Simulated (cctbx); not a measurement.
**What is wrong with this refinement?**

Cell a = 8.7160 Å, b = 8.7160 Å, c = 3.6040 Å, α = 90.00°, β = 90.00°, γ = 120.00°; space group P-6 (no. 174).

Simulated single-crystal data (cctbx): Mo Kα, λ = 0.71073 Å, to d = 0.84 Å, 95 % of the full sphere, strongest reflection 70000 counts, noise from counting, a 6 % proportional error and a noise floor of 2 counts (s.d.); no absorption.

An anisotropic refinement with weights 1/σ² prints:

```text
Rint 0.046, 336 unique reflections to 0.84 A
cycle     R1     wR2    GooF  max shift (A)
   1  0.1708  0.4777  14.977   0.06617
  12  0.1291  0.3229  10.125   0.00382
final R1 0.1287 wR2 0.3223 GooF 10.105  parameters 36  data/parameter 9.3
atom        x        y        z      Ueq    occ   su(xyz)  su(Uiso or U11)
Tm1    0.00000  0.00000  0.50000   0.0152  1.000  0.00000  0.0024
Co1    0.18756  0.42853  0.50000   0.0056  1.000  0.00166  0.0092  NPD
Co2    0.45667  0.52420  0.00000   0.0036  1.000  0.00131  0.0060  NPD
Co3    0.39930  0.30066  0.50000   0.0061  1.000  0.00144  0.0053  NPD
Co4    0.95672  0.23473  0.00000   0.0069  1.000  0.00156  0.0043  NPD
Sc1    0.66667  0.33333  0.00000  -0.0264  1.000  0.00000  0.0038  NPD
P1     0.22194  0.26413  0.00000  -0.0166  1.000  0.00189  0.0055  NPD
P2     0.33333  0.66667  0.00000   0.4333  1.000  0.00000  0.4757
difference map: max 13.63 min -7.13 rms 1.81
Q1    0.4543  0.0931  0.5000    3   13.91  2.09 A from Co3
Q2    0.0000  0.0000  0.5000    1   12.01  0.00 A from Tm1
Q3    0.0959  0.6403  0.5000    3   10.14  1.40 A from Co1
Q4    0.3333  0.6667  0.5000    1    8.03  1.80 A from P2
Q5    0.0372  0.7680  0.0000    3    7.52  0.08 A from P1
Q6    0.0000  0.3778  0.5000    3    6.66  1.46 A from Co1
```

**Question.** Can this result stand? If not, what is the likely fault?

Mend it. The fault: an atom left out, P at (0.6316, 0.5511, 1/2). Against the right model at the same level, R1 goes from 0.0132 to 0.1287 and GooF from 0.98 to 10.11, U of P1 shrinks from 0.0138 to -0.0166 Å², U of Sc1 shrinks from 0.0120 to -0.0264 Å², the top difference peak, 13.9 e/Å³, lies 2.09 Å from Co3 and Co1, Co2, Co3, Co4, Sc1 and P1 go non-positive-definite. Q1 is the missing atom. With scattering power missing, scale and phases suffer, so peaks may also grow on the heavy atoms. The fit had not settled when the cycles ran out.

The compound is TmScCo12P7. The right model at the same level gives:

```text
Rint 0.046, 336 unique reflections to 0.84 A
cycle     R1     wR2    GooF  max shift (A)
   1  0.0136  0.0318   1.007   0.00216
   2  0.0132  0.0308   0.977   0.00000
final R1 0.0132 wR2 0.0308 GooF 0.977  parameters 42  data/parameter 8.0
atom        x        y        z      Ueq    occ   su(xyz)  su(Uiso or U11)
Tm1    0.00000  0.00000  0.50000   0.0081  1.000  0.00000  0.0002
Co1    0.20334  0.44022  0.50000   0.0098  1.000  0.00015  0.0004
Co2    0.44742  0.51734  0.00000   0.0097  1.000  0.00014  0.0005
Co3    0.39837  0.29381  0.50000   0.0095  1.000  0.00012  0.0006
Co4    0.95646  0.23190  0.00000   0.0121  1.000  0.00015  0.0005
Sc1    0.66667  0.33333  0.00000   0.0120  1.000  0.00000  0.0009
P1     0.22446  0.26637  0.00000   0.0138  1.000  0.00030  0.0010
P2     0.63182  0.55114  0.50000   0.0123  1.000  0.00025  0.0009
P3     0.33333  0.66667  0.00000   0.0139  1.000  0.00000  0.0012
Flack x: -0.001(9)
Hooft y: -0.001(12)  Bijvoet pairs: 166
difference map: max 0.44 min -0.41 rms 0.12
Q1    0.0983  0.6336  0.0000    3    0.46  0.62 A from Co2
Q2    0.1281  0.4383  0.5000    3    0.38  0.65 A from Co1
Q3    0.0949  0.6544  0.5000    3    0.36  1.24 A from Co1
Q4    0.4708  0.1072  0.0000    3    0.34  1.50 A from Co4
Q5    0.3333  0.6667  0.5000    1    0.33  1.72 A from Co1
Q6    0.0464  0.9251  0.2007    6    0.32  1.42 A from Tm1
```

The model was made for the exercise: a known structure type with other elements put in, its volume estimated, not relaxed; displacement parameters are assumed.

Measured cost of the runs behind these results (cctbx, TmScCo12P7), all on 1 thread of Arm Neoverse N1, shared host:

| run | wall time |
| --- | --- |
| refinement | 0.56 s |
| refinement (altered settings) | 0.99 s |

[Middle refinement cycles are left out of these outputs.]

[Logs are printed without paths, hosts, clocks, repeated set-up lines and the standing remarks that a program may print on its own settings, such as how far it seeks lower states.]
